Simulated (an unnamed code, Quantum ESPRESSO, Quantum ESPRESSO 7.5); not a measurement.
**Ir(100), 3 layers, 2×2 cell, C on a top site: simulated STM images**

Wanted: constant-height and constant-current maps of Ir(100), 3 layers, 2×2 cell, C on a top site.

Program: Quantum ESPRESSO 7.5. Level of theory: plane-wave DFT, PBE, GBRV ultrasoft pseudopotentials (geometry and cross-check by the unnamed code with PAW datasets; geometry under PBE). Results are calculated unless marked as measured.

### 1. The structure

The cell holds 13 atoms: 12 Ir and 1 C. Cell: a = 5.431 Å, b = 5.431 Å, c = 20.840 Å, α = 90.0°, β = 90.0°, γ = 90.0°. It derives from Ir. Vacuum lies along c.

### 2. Geometry from the unnamed code

The geometry comes first, from a plane-wave PAW code, so that the later runs on this slab share one structure.

The input, input.yaml:

```yaml
crystal:
  lattice:
    - [5.4305800795, 0.0, 0.0]
    - [0.0, 5.4305800795, 0.0]
    - [0.0, 0.0, 20.84]
  atoms:
    - { symbol: Ir, position: [0.0, 0.0, 0.3598848369] }
    - { symbol: Ir, position: [0.0, 0.5, 0.3598848369] }
    - { symbol: Ir, position: [0.5, 0.0, 0.3598848369] }
    - { symbol: Ir, position: [0.5, 0.5, 0.3598848369] }
    - { symbol: Ir, position: [0.25, 0.25, 0.4520153551] }
    - { symbol: Ir, position: [0.25, 0.75, 0.4520153551] }
    - { symbol: Ir, position: [0.75, 0.25, 0.4520153551] }
    - { symbol: Ir, position: [0.75, 0.75, 0.4520153551] }
    - { symbol: Ir, position: [0.0, 0.0, 0.5441458733] }
    - { symbol: Ir, position: [0.0, 0.5, 0.5441458733] }
    - { symbol: Ir, position: [0.5, 0.0, 0.5441458733] }
    - { symbol: Ir, position: [0.5, 0.5, 0.5441458733] }
    - { symbol: C, position: [0.0, 0.0, 0.6482725528] }
kpoints:
  mp_grid: { grid: [4, 4, 1] }
hamiltonian:
  xc: pbe
scf:
  occupations: { method: fermi_dirac, width: 0.05 }
  convergence: { dr2_threshold: 1.0e-08 }
relax:
  f_tol: 0.02
  constraints: [{ sites: [0, 1, 2, 3] }]
output:
  write_potential: true
  write_density: true
  volumetric_format: npy
```

Run with:

```console
> dft run input.yaml --threads 4 --pin off --max-ram 8192MiB --backend cpu --events-out ev --progress --plain --runs-dir out
```

Numbers of over 12 decimals in the logs are rounded to 6 here.

The program printed:

```text
Engine: dft, aarch64-unknown-linux-gnu
Pseudopotentials: kind: paw
Pseudopotential: Ir, paw, valence charge 17, recommended cutoff 420 eV (normal), Ir.paw
Pseudopotential: C, paw, valence charge 4, recommended cutoff 420 eV (normal), C.paw
Functional definition: PBE
  parameter kappa = 0.804
  parameter beta = 0.066725
  exchange = pbe_x(kappa = kappa, mu = beta*pi^2/3)
  correlation = pbe_c(beta = beta)
Crystal: 13 atoms, lattice volume = 614.597 Å³
Basis set: ecut = 420 eV, 11945 PW (Γ), exchange–correlation on 80×80×288 points (8 copies of the dense FFT grid, shifted against one another)
Bands: 125, of which v1, the nominal top of the filled ones, is band 104 counted from 1 (103 counted from 0)
Symmetry: 8 space group operations
Space group: P4mm (ITA 99), of the structure as read, at distance tolerance 8.5e-5 Å
k-points: 6 of 16
Non-local potential: Ir, projectors of the file, l = 0: 3, l = 1: 2, l = 2: 2, l = 3: 1
Non-local potential: C, projectors of the file, l = 0: 2, l = 1: 2, l = 2: 1
PAW form: soft (Blöchl's): semilocal exchange-correlation on the pseudo side does not see the compensation charge
PAW one-centre angular grid: Ir, 590 points (default); XC on 64 Gauss nodes
PAW one-centre angular grid: C, 110 points (default); XC on 64 Gauss nodes
Initial density: superposition of atomic densities (neutral atoms: chi_scale 0, normalization atom), corrected by the library's trained network
Initial wavefunctions: pseudopotential atomic-orbital guess
Functional: x = pbe(κ = 0.804, μ = 0.219515), c = pbe(β = 0.066725)
SCF iter   1: F=—  HF=-143460.124817 eV  |F-HF|=—  |Δ(HF+E_count)|=         —  Δρ=7.65e-3  dr2=2.07e0  ethr=1.77e-3  ⟨swp⟩=9.2  Hψ=3229  notcnv=0  defer=8
preconditioner: auto → LDOS  [metal: Δε(μ)=0.069 eV  Ē_g=5.389 eV  σ=0.050 eV  W_gap=0.32  n_scr=110 (ndim 8)  ℏωp=15.9 eV  f_vac=0.612  D(μ)=13.46/eV (n_scr^D=84)  β→1.0]
SCF iter   2: F=—  HF=-143460.091727 eV  |F-HF|=—  |Δ(HF+E_count)|=   3.31e-2  Δρ=5.12e-3  dr2=4.28e-1  ethr=9.97e-4  ⟨swp⟩=2.2  Hψ=1016  notcnv=0  defer=14
SCF iter   3: F=—  HF=-143460.062725 eV  |F-HF|=—  |Δ(HF+E_count)|=   2.90e-2  Δρ=1.37e-3  dr2=2.90e-2  ethr=2.06e-4  ⟨swp⟩=2.0  Hψ=1163  notcnv=0  defer=14
SCF iter   4: F=—  HF=-143460.059312 eV  |F-HF|=—  |Δ(HF+E_count)|=   3.41e-3  Δρ=3.18e-4  dr2=1.14e-3  ethr=1.40e-5  ⟨swp⟩=2.2  Hψ=1067  notcnv=0  defer=14
SCF iter   5: F=—  HF=-143460.059518 eV  |F-HF|=—  |Δ(HF+E_count)|=   2.06e-4  Δρ=1.35e-4  dr2=3.73e-4  ethr=5.46e-7  ⟨swp⟩=2.7  Hψ=1185  notcnv=0  defer=14
SCF iter   6: F=—  HF=-143460.059492 eV  |F-HF|=—  |Δ(HF+E_count)|=   2.63e-5  Δρ=5.26e-5  dr2=5.58e-5  ethr=1.79e-7  ⟨swp⟩=2.2  Hψ=1072  notcnv=0  defer=14
SCF iter   7: F=—  HF=-143460.059456 eV  |F-HF|=—  |Δ(HF+E_count)|=   3.55e-5  Δρ=2.09e-5  dr2=4.75e-6  ethr=2.68e-8  ⟨swp⟩=2.8  Hψ=1185  notcnv=0  defer=14
SCF iter   8: F=—  HF=-143460.059421 eV  |F-HF|=—  |Δ(HF+E_count)|=   3.53e-5  Δρ=8.10e-6  dr2=4.31e-7  ethr=2.28e-9  ⟨swp⟩=2.5  Hψ=1222  notcnv=0  defer=14
SCF iter   9: F=—  HF=-143460.059422 eV  |F-HF|=—  |Δ(HF+E_count)|=   1.36e-6  Δρ=2.72e-6  dr2=7.96e-8  ethr=2.07e-10  ⟨swp⟩=2.7  Hψ=1194  notcnv=0  defer=14
SCF iter  10: F=—  HF=-143460.059422 eV  |F-HF|=—  |Δ(HF+E_count)|=   2.10e-7  Δρ=1.19e-6  dr2=1.88e-8  ethr=3.83e-11  ⟨swp⟩=2.5  Hψ=1171  notcnv=0  defer=14
SCF iter  11: F=-143460.059423 eV  HF=-143460.059423 eV  |F-HF|=1.41e-8  |Δ(HF+E_count)|=   4.73e-8  Δρ=3.90e-7  dr2=8.61e-10  ethr=4.81e-12  ⟨swp⟩=10.2  Hψ=5153  notcnv=0
SCF 1 converged in 11 iterations: F = -143460.059423 eV  dr2 = 8.61e-10
  greatest PAW one-centre occupation: 1.000 electrons in one spin orbital (limit 2), on the Ir atom at site 8 (counted from 0), in its partial waves of l = 0
relax step   1: F+E_penalty+E_count = -143460.05942255 eV  Δ(F+E_penalty+E_count) = +0.000e0 eV  max|allowed force component| = 5.314e0 eV/Å  Δτ_max = 0.0000 Å  (11 SCF iters, accepted)
Initial density: handed on by an earlier stage of this run
Initial wavefunctions: those handed on with the density
iter 1 solved again at ethr=9.43e-4 eV; its pass at ethr=3.10e-3 eV (dr2=1.96e0 eV) is discarded
SCF iter   1: F=—  HF=-143461.766134 eV  |F-HF|=—  |Δ(HF+E_count)|=         —  Δρ=1.32e-2  dr2=1.98e0  ethr=9.43e-4  ⟨swp⟩=1.5  Hψ=2612  notcnv=0  defer=16
preconditioner: auto → LDOS  [metal: Δε(μ)=0.016 eV  Ē_g=5.565 eV  σ=0.050 eV  W_gap=0.08  n_scr=110 (ndim 8)  ℏωp=15.9 eV  f_vac=0.615  D(μ)=16.36/eV (n_scr^D=102)  β→1.0]
SCF iter   2: F=—  HF=-143461.711424 eV  |F-HF|=—  |Δ(HF+E_count)|=   5.47e-2  Δρ=1.07e-2  dr2=1.47e0  ethr=9.43e-4  ⟨swp⟩=3.0  Hψ=1515  notcnv=0  defer=16
SCF iter   3: F=—  HF=-143461.562091 eV  |F-HF|=—  |Δ(HF+E_count)|=   1.49e-1  Δρ=1.64e-3  dr2=3.01e-2  ethr=7.09e-4  ⟨swp⟩=2.0  Hψ=1276  notcnv=0  defer=24
SCF iter   4: F=—  HF=-143461.559908 eV  |F-HF|=—  |Δ(HF+E_count)|=   2.18e-3  Δρ=6.65e-4  dr2=8.33e-3  ethr=1.44e-5  ⟨swp⟩=3.0  Hψ=1544  notcnv=0  defer=25
SCF iter   5: F=—  HF=-143461.558944 eV  |F-HF|=—  |Δ(HF+E_count)|=   9.64e-4  Δρ=3.36e-4  dr2=1.34e-3  ethr=4.00e-6  ⟨swp⟩=2.0  Hψ=1054  notcnv=0  defer=25
SCF iter   6: F=—  HF=-143461.558991 eV  |F-HF|=—  |Δ(HF+E_count)|=   4.72e-5  Δρ=1.17e-4  dr2=1.40e-4  ethr=6.46e-7  ⟨swp⟩=2.0  Hψ=1038  notcnv=0  defer=25
SCF iter   7: F=—  HF=-143461.559008 eV  |F-HF|=—  |Δ(HF+E_count)|=   1.67e-5  Δρ=4.05e-5  dr2=1.49e-5  ethr=6.72e-8  ⟨swp⟩=2.0  Hψ=1059  notcnv=0  defer=25
SCF iter   8: F=—  HF=-143461.558939 eV  |F-HF|=—  |Δ(HF+E_count)|=   6.91e-5  Δρ=1.37e-5  dr2=2.04e-6  ethr=7.17e-9  ⟨swp⟩=2.3  Hψ=1115  notcnv=0  defer=25
SCF iter   9: F=—  HF=-143461.558941 eV  |F-HF|=—  |Δ(HF+E_count)|=   2.55e-6  Δρ=6.07e-6  dr2=5.89e-7  ethr=9.82e-10  ⟨swp⟩=2.2  Hψ=1063  notcnv=0  defer=25
SCF iter  10: F=—  HF=-143461.558942 eV  |F-HF|=—  |Δ(HF+E_count)|=   4.64e-7  Δρ=2.48e-6  dr2=6.44e-8  ethr=2.83e-10  ⟨swp⟩=2.0  Hψ=955  notcnv=0  defer=25
SCF iter  11: F=—  HF=-143461.558942 eV  |F-HF|=—  |Δ(HF+E_count)|=   1.50e-7  Δρ=1.09e-6  dr2=1.54e-8  ethr=4.81e-12  ⟨swp⟩=10.0  Hψ=5271  notcnv=0
SCF iter  12: F=-143461.558942 eV  HF=-143461.558942 eV  |F-HF|=2.59e-8  |Δ(HF+E_count)|=   6.36e-8  Δρ=3.70e-7  dr2=1.01e-9  ethr=4.81e-12  ⟨swp⟩=9.0  Hψ=4407  notcnv=0
SCF 2 converged in 12 iterations: F = -143461.558942 eV  dr2 = 1.01e-9
relax step   2: F+E_penalty+E_count = -143461.55894195 eV  Δ(F+E_penalty+E_count) = -1.500e0 eV  max|allowed force component| = 3.488e0 eV/Å  Δτ_max = 0.1946 Å  (12 SCF iters, accepted)
iter 1 solved again at ethr=1.10e-3 eV; its pass at ethr=3.10e-3 eV (dr2=2.29e0 eV) is discarded
[...]
SCF iter   5: F=—  HF=-143460.838353 eV  |F-HF|=—  |Δ(HF+E_count)|=   9.64e-4  Δρ=3.44e-4  dr2=1.64e-3  ethr=4.24e-6  ⟨swp⟩=2.8  Hψ=1194  notcnv=0  defer=22
SCF iter   6: F=—  HF=-143460.838231 eV  |F-HF|=—  |Δ(HF+E_count)|=   1.22e-4  Δρ=1.33e-4  dr2=1.27e-4  ethr=7.88e-7  ⟨swp⟩=2.8  Hψ=1172  notcnv=0  defer=22
SCF iter   7: F=—  HF=-143460.838252 eV  |F-HF|=—  |Δ(HF+E_count)|=   2.19e-5  Δρ=4.92e-5  dr2=3.12e-5  ethr=6.11e-8  ⟨swp⟩=2.2  Hψ=1099  notcnv=0  defer=22
SCF iter   8: F=—  HF=-143460.838290 eV  |F-HF|=—  |Δ(HF+E_count)|=   3.74e-5  Δρ=1.67e-5  dr2=2.86e-6  ethr=1.50e-8  ⟨swp⟩=2.0  Hψ=1065  notcnv=0  defer=22
SCF iter   9: F=—  HF=-143460.838254 eV  |F-HF|=—  |Δ(HF+E_count)|=   3.54e-5  Δρ=7.51e-6  dr2=7.29e-7  ethr=1.38e-9  ⟨swp⟩=2.0  Hψ=1075  notcnv=0  defer=22
SCF iter  10: F=—  HF=-143460.838255 eV  |F-HF|=—  |Δ(HF+E_count)|=   6.79e-7  Δρ=3.25e-6  dr2=1.38e-7  ethr=3.50e-10  ⟨swp⟩=2.0  Hψ=1050  notcnv=0  defer=22
SCF iter  11: F=—  HF=-143460.838255 eV  |F-HF|=—  |Δ(HF+E_count)|=   1.46e-7  Δρ=1.55e-6  dr2=3.71e-8  ethr=6.62e-11  ⟨swp⟩=2.7  Hψ=1162  notcnv=0  defer=22
SCF iter  12: F=-143460.838255 eV  HF=-143460.838255 eV  |F-HF|=2.20e-8  |Δ(HF+E_count)|=   5.67e-8  Δρ=5.43e-7  dr2=4.75e-9  ethr=4.81e-12  ⟨swp⟩=8.0  Hψ=5127  notcnv=0
SCF 3 converged in 12 iterations: F = -143460.838255 eV  dr2 = 4.75e-9
  greatest PAW one-centre occupation: 1.005 electrons in one spin orbital (limit 2), on the Ir atom at site 8 (counted from 0), in its partial waves of l = 1
relax step   3: F+E_penalty+E_count = -143460.83825540 eV  Δ(F+E_penalty+E_count) = +7.207e-1 eV  max|allowed force component| = 1.297e1 eV/Å  Δτ_max = 0.1983 Å  (12 SCF iters, rejected (line search))
[...]
relax step   4: F+E_penalty+E_count = -143461.82075769 eV  Δ(F+E_penalty+E_count) = -2.618e-1 eV  max|allowed force component| = 2.424e0 eV/Å  Δτ_max = 0.0991 Å  (11 SCF iters, accepted)
[...]
relax step   5: F+E_penalty+E_count = -143461.90030163 eV  Δ(F+E_penalty+E_count) = -7.954e-2 eV  max|allowed force component| = 1.111e0 eV/Å  Δτ_max = 0.0970 Å  (10 SCF iters, accepted)
SCF iter   1: F=—  HF=-143461.929163 eV  |F-HF|=—  |Δ(HF+E_count)|=         —  Δρ=2.90e-3  dr2=7.74e-2  ethr=2.48e-4  ⟨swp⟩=4.2  Hψ=1452  notcnv=0  defer=26
preconditioner: auto → LDOS  [metal: Δε(μ)=0.023 eV  Ē_g=5.776 eV  σ=0.050 eV  W_gap=0.11  n_scr=110 (ndim 8)  ℏωp=15.9 eV  f_vac=0.620  D(μ)=17.72/eV (n_scr^D=110)  β→1.0]
SCF iter   2: F=—  HF=-143461.930549 eV  |F-HF|=—  |Δ(HF+E_count)|=   1.39e-3  Δρ=2.57e-3  dr2=9.12e-2  ethr=3.72e-5  ⟨swp⟩=3.0  Hψ=1340  notcnv=0  defer=26
SCF iter   3: F=—  HF=-143461.920275 eV  |F-HF|=—  |Δ(HF+E_count)|=   1.03e-2  Δρ=4.92e-4  dr2=3.60e-3  ethr=3.72e-5  ⟨swp⟩=2.0  Hψ=1155  notcnv=0  defer=26
SCF iter   4: F=—  HF=-143461.919851 eV  |F-HF|=—  |Δ(HF+E_count)|=   4.24e-4  Δρ=8.63e-5  dr2=1.99e-4  ethr=1.73e-6  ⟨swp⟩=2.8  Hψ=1198  notcnv=0  defer=26
SCF iter   5: F=—  HF=-143461.919845 eV  |F-HF|=—  |Δ(HF+E_count)|=   5.66e-6  Δρ=3.21e-5  dr2=1.30e-5  ethr=9.54e-8  ⟨swp⟩=2.0  Hψ=915  notcnv=0  defer=26
SCF iter   6: F=—  HF=-143461.919832 eV  |F-HF|=—  |Δ(HF+E_count)|=   1.31e-5  Δρ=1.42e-5  dr2=4.23e-6  ethr=6.27e-9  ⟨swp⟩=2.0  Hψ=1055  notcnv=0  defer=26
SCF iter   7: F=—  HF=-143461.919833 eV  |F-HF|=—  |Δ(HF+E_count)|=   1.02e-6  Δρ=5.29e-6  dr2=2.79e-7  ethr=2.03e-9  ⟨swp⟩=1.2  Hψ=725  notcnv=0  defer=26
SCF iter   8: F=—  HF=-143461.919834 eV  |F-HF|=—  |Δ(HF+E_count)|=   3.30e-7  Δρ=2.19e-6  dr2=7.77e-8  ethr=1.34e-10  ⟨swp⟩=2.0  Hψ=1105  notcnv=0  defer=26
SCF iter   9: F=-143461.919834 eV  HF=-143461.919834 eV  |F-HF|=3.37e-8  |Δ(HF+E_count)|=   1.06e-7  Δρ=7.93e-7  dr2=5.55e-9  ethr=4.81e-12  ⟨swp⟩=8.8  Hψ=5518  notcnv=0
SCF 6 converged in 9 iterations: F = -143461.919834 eV  dr2 = 5.55e-9
relax step   6: F+E_penalty+E_count = -143461.91983383 eV  Δ(F+E_penalty+E_count) = -1.953e-2 eV  max|allowed force component| = 1.793e-2 eV/Å  Δτ_max = 0.0434 Å  (9 SCF iters, accepted)
NSCF: frozen V_eff on 6 k-points
the band table was solved once a step of the walk had ended and its energy, with any forces and stress, was formed, with the checks that follow a solve (3765 applications of the Hamiltonian). They found nothing against the state; the energy, forces and stress were not computed again (output.eigenvalues in the input reference)
WARN: The output density's exchange-correlation potential varies sharply where the density is thin. Do not read a vacuum level from v_tot or v_xc, or from such a field of the output density. On a cell that repeats whose density bears no net charge and no dipole along the vacuum's axis use v_es (v_loc + v_h of the components); under efield.dipole_correction with no amplitude use v_es + v_field, which holds any externa [...]
SCF converged after 9 iterations
Free energy (F): -143461.919834 eV
Harris-Foulkes:  -143461.919834 eV  (|F-HF|=3.37e-8)
Internal energy: -143461.781976 eV  (E = F + TS)
E sigma→0 (E₀):  -143461.850905 eV
Entropy (-TS):   -0.137858 eV (-10.604 meV/atom)
Fermi energy:    3.113522 eV
--- Per-component energies (eV) ---
  E_band       = -5517.044050
  E_kinetic    = 7537.602988
  E_local      = -255502.736975  (includes V_loc(G=0)·N_el)
  E_nonlocal   = 909.264216
  E_hartree    = 123982.667730
  E_xc         = -3245.887000
  E_vxc        = -3635.937792  (∫ρ·V_xc dr)
  E_paw        = -110780.709808  (= ΣΔE_a)
  E_vpaw       = -2790.583564  (= ΣTr[D̂ρ^β])
  E_aug_tail   = 0.000701  (compensation charges beyond the density's cutoff)
  E_ewald      = 93638.016171
  E_smearing   = -0.137858  (= −TS)
  E_closure    = 0.000000  (closes the sum)
  Σ components = -143461.919834   (vs F -143461.919834, Δ=0.00e0)
--- Forces (eV/Å), atoms counted from 1 ---
  atom   1  Ir     0.00000000     0.00000000     0.07462186
  atom   2  Ir    -0.00000000     0.00000000     0.09825083
  atom   3  Ir    -0.00000000     0.00000000     0.09825083
  atom   4  Ir    -0.00000000     0.00000000    -0.26289857
  atom   5  Ir     0.00835166     0.00835166     0.00622335
  atom   6  Ir     0.00835166    -0.00835166     0.00622335
  atom   7  Ir    -0.00835166     0.00835166     0.00622335
  atom   8  Ir    -0.00835166    -0.00835166     0.00622335
  atom   9  Ir    -0.00000000     0.00000000    -0.01792596
  atom  10  Ir     0.00000000     0.00000000    -0.01438611
  atom  11  Ir     0.00000000     0.00000000    -0.01438611
  atom  12  Ir    -0.00000000     0.00000000     0.00268092
  atom  13  C      0.00000000     0.00000000     0.01092995
  max |Σ_I F_I| component: 3.11e-5 eV/Å
--- Band table (eV; the first three rows and the last of 6) ---
  k-point 0: bands = [... 100 lower, 3.3278, 3.3278, 3.5392, 3.5543, 3.7228, 3.7466, 3.8053, 3.8053, ... 17 higher]
  k-point 1: bands = [... 100 lower, 2.8358, 3.0662, 3.1340, 3.2058, 3.4477, 3.6044, 3.6305, 3.7956, ... 17 higher]
  k-point 2: bands = [... 100 lower, 2.5036, 2.5199, 2.5432, 2.9162, 3.1380, 3.2035, 3.3795, 3.5655, ... 17 higher]
  k-point 5: bands = [... 100 lower, 1.9643, 2.1317, 2.1333, 2.1333, 2.2707, 2.3588, 2.8642, 2.8642, ... 17 higher]
--- Relaxed structure (6 steps of the walk, 5 accepted, 0 SCFs on fresh bases) ---
  F+E_penalty+E_count = -143461.91983383 eV   max|allowed force component| = 1.793e-2 eV/Å
  atoms:
    - { symbol: Ir, position: [0.0, 0.0, 0.359885] }
    - { symbol: Ir, position: [0.0, 0.5, 0.359885] }
    - { symbol: Ir, position: [0.5, 0.0, 0.359885] }
    - { symbol: Ir, position: [0.5, 0.5, 0.359885] }
    - { symbol: Ir, position: [0.247206, 0.247206, 0.449388] }
    - { symbol: Ir, position: [0.247206, 0.752794, 0.449388] }
    - { symbol: Ir, position: [0.752794, 0.247206, 0.449388] }
    - { symbol: Ir, position: [0.752794, 0.752794, 0.449388] }
    - { symbol: Ir, position: [0, 0.0, 0.552144] }
    - { symbol: Ir, position: [0, 0.5, 0.538858] }
    - { symbol: Ir, position: [0.5, 0.0, 0.538858] }
    - { symbol: Ir, position: [0.5, 0.5, 0.536908] }
    - { symbol: C, position: [0, 0.0, 0.634787] }
```

Run time: 66 s. Hardware: 4 threads of Arm Neoverse V2, shared host; peak memory 1.7 GiB.

The steps of the relaxation:

```tsv
step	energy less that of the first step (eV)	largest force component (eV/Å)
1	0.0000	5.3140
2	-1.4995	3.4881
3	-0.7788	12.9729
4	-1.7613	2.4239
5	-1.8409	1.1115
6	-1.8604	0.0179
```

Relaxation step 3 was tried and not accepted.

Forces are held to the 8 operations that the run works with; a distortion that breaks them can't arise in this run.

The atoms that moved most (Å):

```tsv
atom	dx	dy	dz	length
C13	0.000	0.000	-0.281	0.281
Ir9	0.000	0.000	0.167	0.167
Ir12	0.000	0.000	-0.151	0.151
Ir10	0.000	0.000	-0.110	0.110
Ir11	0.000	0.000	-0.110	0.110
Ir8	0.015	0.015	-0.055	0.059
Ir7	0.015	-0.015	-0.055	0.059
Ir6	-0.015	0.015	-0.055	0.059
```

The relaxation lowers the energy by 143 meV an atom. Held were the atoms numbered 1, 2, 3 and 4; the forces quoted are those on the free ones.

Read from the output:

| Quantity | Value |
| --- | --- |
| free energy | -143461.9198 eV |
| energy at zero smearing | -143461.8509 eV |
| smearing term TS | 0.1379 eV |
| Fermi energy | 3.114 eV |
| symmetry operations | 8 |

(Continued in part 2 of 4.)

[Logs are printed without paths, hosts, clocks, repeated set-up lines and the standing remarks that a program may print on its own settings, such as how far it seeks lower states.]

[Hosts, paths, dates, database ids (printed as entryN), source tags and the programs' standing remarks are cut or masked in the printed files.]

[Maps of the electrostatic potential energy from the unnamed code leave out the sawtooth potential of an applied field or a dipole correction, so their vacuum need not be flat; planar profiles and work functions include it.]
